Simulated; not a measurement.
System: 1 ML Cr on Re(0001), fcc site, 1 substrate layers, relaxed.

The cell holds 4 atoms: 2 Re and 2 Cr. Cell: a = 2.761 Å, b = 5.522 Å, c = 16.130 Å, α = 90.0°, β = 90.0°, γ = 120.0°. Relaxed from a cell built as: pseudomorphic film on a typed substrate lattice, hard-sphere layer spacings, unrelaxed, 14 A of vacuum. Vacuum lies along c.

```xyz
4
Lattice="2.7608 0.0000 0.0000 -2.7608 4.7818 0.0000 0.0000 0.0000 16.1300" Properties=species:S:1:pos:R:3
Re    0.0000    0.0000    7.1169
Re   -1.3804    2.3909    7.1169
Cr    1.3804    0.7970    9.0131
Cr    0.0000    3.1879    9.0131
```

Computed with an electronic-structure code: PBE; plane-wave spin-polarised DFT, collinear, PAW, self-consistent single point; PAW set soft_1. Settings: cutoff 420 eV, 14×7×1 k-mesh, Fermi-Dirac occupations, smearing width 0.15 eV, search for lower states off, initial order antiferro q=(0,1/2,0) +-, supercell matrix ([1, 0, 0], [0, 2, 0], [0, 0, 1]), start orbitals atoms, PAW set soft 1, starting moments 0 0 2.5 -2.5 μB. Functional: PBE. The program's own search for lower states was off in the run that this rests on.

Question: Give the site moment at this level of theory.

Opposed moments of equal size cancel, so the cell has no net moment. Symmetry leaves 2 kinds of site among the 4 atoms, and equivalent atoms carry values of equal size. Of the site moment by atom, the largest in size is 1.53 μB, on Cr3.

Site moment by atom:

| atom | site moment (μB) |
| --- | --- |
| Re1 | -0.03 |
| Re2 | 0.03 |
| Cr3 | 1.53 |
| Cr4 | -1.53 |

[Logs and program files are shortened in this print: banners, set-up blocks, solver, clock and traceback lines can be left out without a mark of their own.]

Measured cost: 16 s on 4 threads of Arm Neoverse V1, shared host (SCF, PBE, spin-polarised, CrRe, 4 atoms, k-mesh 14×7×1, cutoff 420 eV).

[Logs are printed without paths, hosts, clocks, repeated set-up lines and the standing remarks that a program may print on its own settings, such as how far it seeks lower states.]

[Hosts, paths, dates, database ids (printed as entryN), source tags and the programs' standing remarks are cut or masked in the printed files.]

[Where a cell is said to come from a database of computed structures, the database is the Materials Project.]
